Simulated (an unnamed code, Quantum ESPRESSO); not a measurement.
# Y2CO2 MXene, 1 layer: response to a perpendicular field, part 2 of 6

How does Y2CO2 MXene, 1 layer respond to a gate-like field without added charge?

Quantum ESPRESSO 7.5; plane-wave DFT, PBE, SG15 norm-conserving pseudopotentials; geometry and cross-check by the unnamed code with PAW datasets.

So far: The structure; Relaxation with the unnamed code.

## 3. Ground state: no field

The zero-field run is the reference. tefield and dipfield are on already, so that all runs share k-points and boundary.

Level of this step: plane-wave DFT, PBE, SG15 norm-conserving pseudopotentials (Quantum ESPRESSO 7.5).

The input, f0.in:

```
&control
  prefix = 'f0'
  outdir = './out'
  pseudo_dir = './pseudo'
  calculation = 'scf'
  tprnfor = .true.
  tefield = .true.
  dipfield = .true.
/
&system
  ibrav = 0
  nat = 5
  ntyp = 3
  ecutwfc = 60
  ecutrho = 240
  occupations = 'smearing'
  smearing = 'fd'
  degauss = 0.004
  edir = 3
  emaxpos = 0.97
  eopreg = 0.04
  eamp = 0.0
/
&electrons
  conv_thr = 1e-09
  mixing_beta = 0.4
  electron_maxstep = 120
  mixing_mode = 'plain'
/
ATOMIC_SPECIES
  O   15.9990  O_ONCV_PBE-1.2.upf
  Y   88.9058  Y_ONCV_PBE-1.2.upf
  C   12.0110  C_ONCV_PBE-1.2.upf
CELL_PARAMETERS angstrom
  3.52582275334369 0.00000000000000 0.00000000000000
  -1.76291137667184 3.05345207363683 0.00000000000000
  0.00000000000000 0.00000000000000 22.26263295350000
ATOMIC_POSITIONS crystal
  O   0.333333333333 0.666666666667 0.386371732002
  Y   0.666666666667 0.333333333333 0.419894165939
  C   0.000000000000 -0.000000000000 0.499999997882
  Y   0.333333333333 0.666666666667 0.580105834093
  O   0.666666666667 0.333333333333 0.613628270085
K_POINTS automatic
  12 12 1 0 0 0
```

On the command line:

```console
OMP_NUM_THREADS=1 mpirun -n 4 pw.x -nk 4 -in f0.in > f0.out
```

Log:

```text
Program PWSCF v.7.5 starts
[citation notice left out]

     Parallel version (MPI & OpenMP), running on       4 processor cores
     Number of MPI processes:                 4
     Threads/MPI process:                     1

     MPI processes distributed on     1 nodes
[...]
Current dimensions of program PWSCF are:
     Max number of different atomic species (ntypx) = 10
     Max number of k-points (npk) =  40000
     Max angular momentum in pseudopotentials (lmaxx) =  4
     Presently no symmetry can be used with electric field

     K-points division:     npool     =       4
     Subspace diagonalization in iterative solution of the eigenvalue problem:
     a serial algorithm will be used

     G-vector sticks info
     --------------------
     sticks:   dense  smooth     PW     G-vecs:    dense   smooth      PW
     Sum         745     745    235               101763   101763   17823

     Using Slab Decomposition

     bravais-lattice index     =            0
     lattice parameter (alat)  =       6.6628  a.u.
     unit-cell volume          =    1617.4271 (a.u.)^3
     number of atoms/cell      =            5
     number of atomic types    =            3
     number of electrons       =        38.00
     number of Kohn-Sham states=           23
     kinetic-energy cutoff     =      60.0000  Ry
     charge density cutoff     =     240.0000  Ry
     scf convergence threshold =      1.0E-09
     mixing beta               =       0.4000
     number of iterations used =            8  plain     mixing
     Exchange-correlation= PBE
                           (   1   4   3   4   0   0   0)

     celldm(1)=   6.662839  celldm(2)=   0.000000  celldm(3)=   0.000000
     celldm(4)=   0.000000  celldm(5)=   0.000000  celldm(6)=   0.000000

     crystal axes: (cart. coord. in units of alat)
               a(1) = (   1.000000   0.000000   0.000000 )
               a(2) = (  -0.500000   0.866025   0.000000 )
               a(3) = (   0.000000   0.000000   6.314167 )

     reciprocal axes: (cart. coord. in units 2 pi/alat)
               b(1) = (  1.000000  0.577350 -0.000000 )
               b(2) = (  0.000000  1.154701  0.000000 )
               b(3) = (  0.000000 -0.000000  0.158374 )

     PseudoPot. # 1 for O  read from file:
     ./pseudo/O_ONCV_PBE-1.2.upf
     Pseudo is Norm-conserving, Zval =  6.0
     Generated using ONCVPSP code by D. R. Hamann
     Using radial grid of  602 points,  4 beta functions with:
                l(1) =   0
                l(2) =   0
                l(3) =   1
                l(4) =   1

     PseudoPot. # 2 for Y  read from file:
     ./pseudo/Y_ONCV_PBE-1.2.upf
     Pseudo is Norm-conserving, Zval = 11.0
     Generated using ONCVPSP code by D. R. Hamann
     Using radial grid of  602 points,  6 beta functions with:
                l(1) =   0
                l(2) =   0
                l(3) =   1
                l(4) =   1
                l(5) =   2
                l(6) =   2

     PseudoPot. # 3 for C  read from file:
     ./pseudo/C_ONCV_PBE-1.2.upf
     Pseudo is Norm-conserving, Zval =  4.0
     Generated using ONCVPSP code by D. R. Hamann
     Using radial grid of  602 points,  4 beta functions with:
                l(1) =   0
                l(2) =   0
                l(3) =   1
                l(4) =   1

     atomic species   valence    mass     pseudopotential
     O                 6.00    15.99900     O ( 1.00)
     Y                11.00    88.90580     Y ( 1.00)
     C                 4.00    12.01100     C ( 1.00)

     No symmetry found

   Cartesian axes

     site n.     atom                  positions (alat units)
         1        O      tau(   1) = (  -0.0000000   0.5773503   2.4396156  )
         2        Y      tau(   2) = (   0.5000000   0.2886751   2.6512818  )
         3        C      tau(   3) = (   0.0000000   0.0000000   3.1570834  )
         4        Y      tau(   4) = (  -0.0000000   0.5773503   3.6628850  )
         5        O      tau(   5) = (   0.5000000   0.2886751   3.8745512  )

     number of k points=    74  Fermi-Dirac smearing, width (Ry)=  0.0040
                       cart. coord. in units 2pi/alat
        k(    1) = (   0.0000000   0.0000000   0.0000000), wk =   0.0138889
        k(    2) = (   0.0000000   0.0962250   0.0000000), wk =   0.0277778
        k(    3) = (   0.0000000   0.1924501   0.0000000), wk =   0.0277778
        k(    4) = (   0.0000000   0.2886751   0.0000000), wk =   0.0277778
        k(    5) = (   0.0000000   0.3849002   0.0000000), wk =   0.0277778
        k(    6) = (   0.0000000   0.4811252   0.0000000), wk =   0.0277778
        k(    7) = (   0.0000000  -0.5773503   0.0000000), wk =   0.0138889
        k(    8) = (   0.0833333   0.0481125   0.0000000), wk =   0.0277778
        k(    9) = (   0.0833333   0.1443376   0.0000000), wk =   0.0277778
        k(   10) = (   0.0833333   0.2405626   0.0000000), wk =   0.0277778
[...]
k(   74) = (  -0.5000000  -0.8660254   0.0000000), wk =   0.0138889

     Dense  grid:   101763 G-vectors     FFT dimensions: (  36,  36, 216)

     Initial potential from superposition of free atoms

     starting charge      37.5721, renormalised to      38.0000

     negative rho (up, down):  9.359E-04 0.000E+00

     Adding external electric field

     Computed dipole along edir(3) :
        Dipole                0.0000 Ry au,          0.0000 Debye
        Dipole field          0.0000 Ry au,

        Potential amp.       -0.0000 Ry
        Total length         40.3875 bohr

     Starting wfcs are random

     Self-consistent Calculation

     iteration #  1     ecut=    60.00 Ry     beta= 0.40
     Davidson diagonalization with overlap
     ethr =  1.00E-02,  avg # of iterations = 11.6

     negative rho (up, down):  3.119E-04 0.000E+00

     Adding external electric field

     Computed dipole along edir(3) :
        Dipole                0.0027 Ry au,          0.0068 Debye
        Dipole field          0.0000 Ry au,

        Potential amp.       -0.0017 Ry
        Total length         40.3875 bohr

     total energy              =    -229.69018830 Ry
     estimated scf accuracy    <       1.07446075 Ry

     iteration #  2     ecut=    60.00 Ry     beta= 0.40
[...]
Dipole               -0.0290 Ry au,         -0.0737 Debye
[...]
total energy              =    -229.96664552 Ry
     estimated scf accuracy    <       0.03154798 Ry

     iteration #  5     ecut=    60.00 Ry     beta= 0.40
[...]
negative rho (up, down):  3.646E-06 0.000E+00

[...]
Dipole                0.0327 Ry au,          0.0832 Debye
[...]
total energy              =    -229.97622650 Ry
     estimated scf accuracy    <       0.01825651 Ry

     iteration #  6     ecut=    60.00 Ry     beta= 0.40
[...]
negative rho (up, down):  4.300E-07 0.000E+00

[...]
Dipole                0.0006 Ry au,          0.0016 Debye
[...]
total energy              =    -229.97553529 Ry
     estimated scf accuracy    <       0.00924998 Ry

     iteration #  7     ecut=    60.00 Ry     beta= 0.40
[...]
Dipole               -0.0020 Ry au,         -0.0050 Debye
[...]
total energy              =    -229.97589488 Ry
     estimated scf accuracy    <       0.00101426 Ry

     iteration #  8     ecut=    60.00 Ry     beta= 0.40
[...]
c_bands:  1 eigenvalues not converged
[...]
Dipole                0.0005 Ry au,          0.0012 Debye
[...]
total energy              =    -229.97617053 Ry
     estimated scf accuracy    <       0.00008677 Ry

     iteration #  9     ecut=    60.00 Ry     beta= 0.40
[...]
Dipole                0.0005 Ry au,          0.0012 Debye
[...]
total energy              =    -229.97615890 Ry
     estimated scf accuracy    <       0.00005689 Ry

     iteration # 10     ecut=    60.00 Ry     beta= 0.40
[...]
Dipole               -0.0001 Ry au,         -0.0003 Debye
[...]
total energy              =    -229.97617165 Ry
     estimated scf accuracy    <       0.00000350 Ry

     iteration # 11     ecut=    60.00 Ry     beta= 0.40
[...]
Dipole                0.0000 Ry au,          0.0000 Debye
[...]
total energy              =    -229.97617141 Ry
     estimated scf accuracy    <       0.00000253 Ry

     iteration # 12     ecut=    60.00 Ry     beta= 0.40
[...]
Dipole                0.0000 Ry au,          0.0001 Debye
[...]
total energy              =    -229.97617158 Ry
     estimated scf accuracy    <       0.00000017 Ry

     iteration # 13     ecut=    60.00 Ry     beta= 0.40
[...]
Dipole                0.0000 Ry au,          0.0000 Debye
[...]
total energy              =    -229.97617165 Ry
     estimated scf accuracy    <       0.00000007 Ry

     iteration # 14     ecut=    60.00 Ry     beta= 0.40
[...]
Dipole                0.0000 Ry au,          0.0000 Debye
[...]
total energy              =    -229.97617165 Ry
     estimated scf accuracy    <       0.00000001 Ry

     iteration # 15     ecut=    60.00 Ry     beta= 0.40
[...]
Dipole               -0.0000 Ry au,         -0.0000 Debye
[...]
End of self-consistent calculation

          k = 0.0000 0.0000 0.0000 ( 12697 PWs)   bands (ev):

   -41.6556 -41.6490 -22.0652 -21.9505 -21.4569 -21.4569 -21.4525 -21.4525
   -17.4049 -17.3636  -9.6806  -4.0881  -4.0881  -3.9878  -3.9878  -3.9333
    -3.4638  -1.3148   0.2007   0.2007   3.3210   3.5674   3.8258

          k = 0.0000 0.0962 0.0000 ( 12691 PWs)   bands (ev):

   -41.6505 -41.6441 -22.0602 -21.9619 -21.5399 -21.5274 -21.4692 -21.4631
   -17.3270 -17.2929  -9.6608  -4.1714  -4.0612  -4.0252  -3.9300  -3.7617
    -3.4285  -1.2054  -0.1415   0.0981   3.3717   3.6344   3.8565

          k = 0.0000 0.1925 0.0000 ( 12676 PWs)   bands (ev):

   -41.6365 -41.6307 -22.0741 -22.0370 -21.7293 -21.6600 -21.5020 -21.4927
   -17.1400 -17.1219  -9.5915  -4.3283  -3.9936  -3.8559  -3.7743  -3.5804
    -3.3247  -1.0151  -0.8809  -0.1397   3.2578   3.8630   4.0027

          k = 0.0000 0.2887 0.0000 ( 12694 PWs)   bands (ev):

   -41.6173 -41.6124 -22.2372 -22.2208 -21.8206 -21.7131 -21.5457 -21.5334
   -16.9349 -16.9313  -9.4575  -4.3732  -3.9483  -3.6304  -3.5658  -3.4035
    -3.1682  -1.6018  -0.9759  -0.3884   3.1293   3.9528   4.0888

          k = 0.0000 0.3849 0.0000 ( 12712 PWs)   bands (ev):

   -41.5979 -41.5941 -22.4704 -22.4474 -21.7965 -21.7085 -21.5886 -21.5738
   -16.7827 -16.7737  -9.2705  -4.3148  -4.0507  -3.4192  -3.3635  -3.2277
    -2.9778  -2.0277  -1.1459  -0.5663   3.1122   3.8596   4.2999

          k = 0.0000 0.4811 0.0000 ( 12704 PWs)   bands (ev):

   -41.5834 -41.5808 -22.6395 -22.6149 -21.7571 -21.6970 -21.6195 -21.6032
   -16.6963 -16.6783  -9.0920  -4.3648  -4.1372  -3.2806  -3.2182  -3.0381
    -2.8046  -2.2005  -1.3540  -0.6546   3.0837   3.9871   4.4147

[...]
the Fermi energy is    -0.9989 ev

!    total energy              =    -229.97617165 Ry
     estimated scf accuracy    <          6.5E-10 Ry
     smearing contrib. (-TS)   =      -0.00294323 Ry
     internal energy E=F+TS    =    -229.97322842 Ry

     The total energy is F=E-TS. E is the sum of the following terms:
     one-electron contribution =   -1623.24207425 Ry
     hartree contribution      =     815.43545086 Ry
     xc contribution           =     -37.77320881 Ry
     ewald contribution        =     615.60660377 Ry
     electric field correction =       0.00000000 Ry

     convergence has been achieved in  15 iterations

     Forces acting on atoms (cartesian axes, Ry/au):

     atom    1 type  1   force =    -0.00000022    0.00000020    0.00031037
     atom    2 type  2   force =    -0.00000001   -0.00000009   -0.00057089
     atom    3 type  3   force =     0.00000007   -0.00000027   -0.00000061
     atom    4 type  2   force =     0.00000007   -0.00000004    0.00057085
     atom    5 type  1   force =     0.00000009    0.00000019   -0.00030972

     Total force =     0.000919     Total SCF correction =     0.000111
     SCF correction compared to forces is large: reduce conv_thr to get better values

[...]
=------------------------------------------------------------------------------=
   JOB DONE.
=------------------------------------------------------------------------------=
[key lines of the parts left out:]
Dipole field         -0.0000 Ry au,
```

This step gave:

- free energy: -3128.9852 eV
- energy at zero smearing: -3128.9652 eV
- Fermi energy: -0.9989 eV
- dipole along the normal: 0 e·Å
- valence top, on the run's zero: 0.2007 eV
- conduction bottom, on the run's zero: -1.736 eV

By routine:

```csv
routine,calls
PWSCF,1
electrons,1
c_bands,15
cegterg,285
h_psi,1617
fftw,44759
vloc_psi,1617
sum_band,15
calbec,1693
add_vuspsi,1617
h_psi:calbec,1617
init_run,1
wfcinit,1
init_us_2,608
```

By band count these two levels touch or overlap: there is no gap, and they are no band edges.

The run needed 15 iterations to bring the estimated error under 1e-09 Ry; the largest force on any atom, held or free, is 0.01 eV/Å.

## 4. Potential by pp.x

The vacuum level is read from the electrostatic potential (plot_num = 11), averaged over planes.

The input, f0.pot.in:

```
&inputpp
  prefix = 'f0'
  outdir = './out'
  filplot = 'f0.pot.dat'
  plot_num = 11
/
```

On the command line:

```console
OMP_NUM_THREADS=1 mpirun -n 4 pp.x -in f0.pot.in > f0.pot.out
```

Read from the output:

| Quantity | Value |
| --- | --- |
| work function of the upper face | 5.717 eV |
| slope of the potential above | 8.84e-5 eV/Å |
| upper vacuum line continued to the top atoms, over the Fermi level | 5.716 eV |
| work function of the lower face | 5.717 eV |
| slope of the potential below | -8.74e-5 eV/Å |
| lower vacuum line continued to the bottom atoms, over the Fermi level | 5.716 eV |

The vacuum is flat to 0.1 meV/Å, so its level is well defined. Inside the slab the curve depends on the local part of the pseudopotentials; only the vacuum level has a meaning of its own.

(Part 2 of 6 ends here.)

[Logs are printed without paths, hosts, clocks, repeated set-up lines and the standing remarks that a program may print on its own settings, such as how far it seeks lower states.]

[Hosts, paths, dates, database ids (printed as entryN), source tags and the programs' standing remarks are cut or masked in the printed files.]

[Maps of the electrostatic potential energy from the unnamed code leave out the sawtooth potential of an applied field or a dipole correction, so their vacuum need not be flat; planar profiles and work functions include it.]
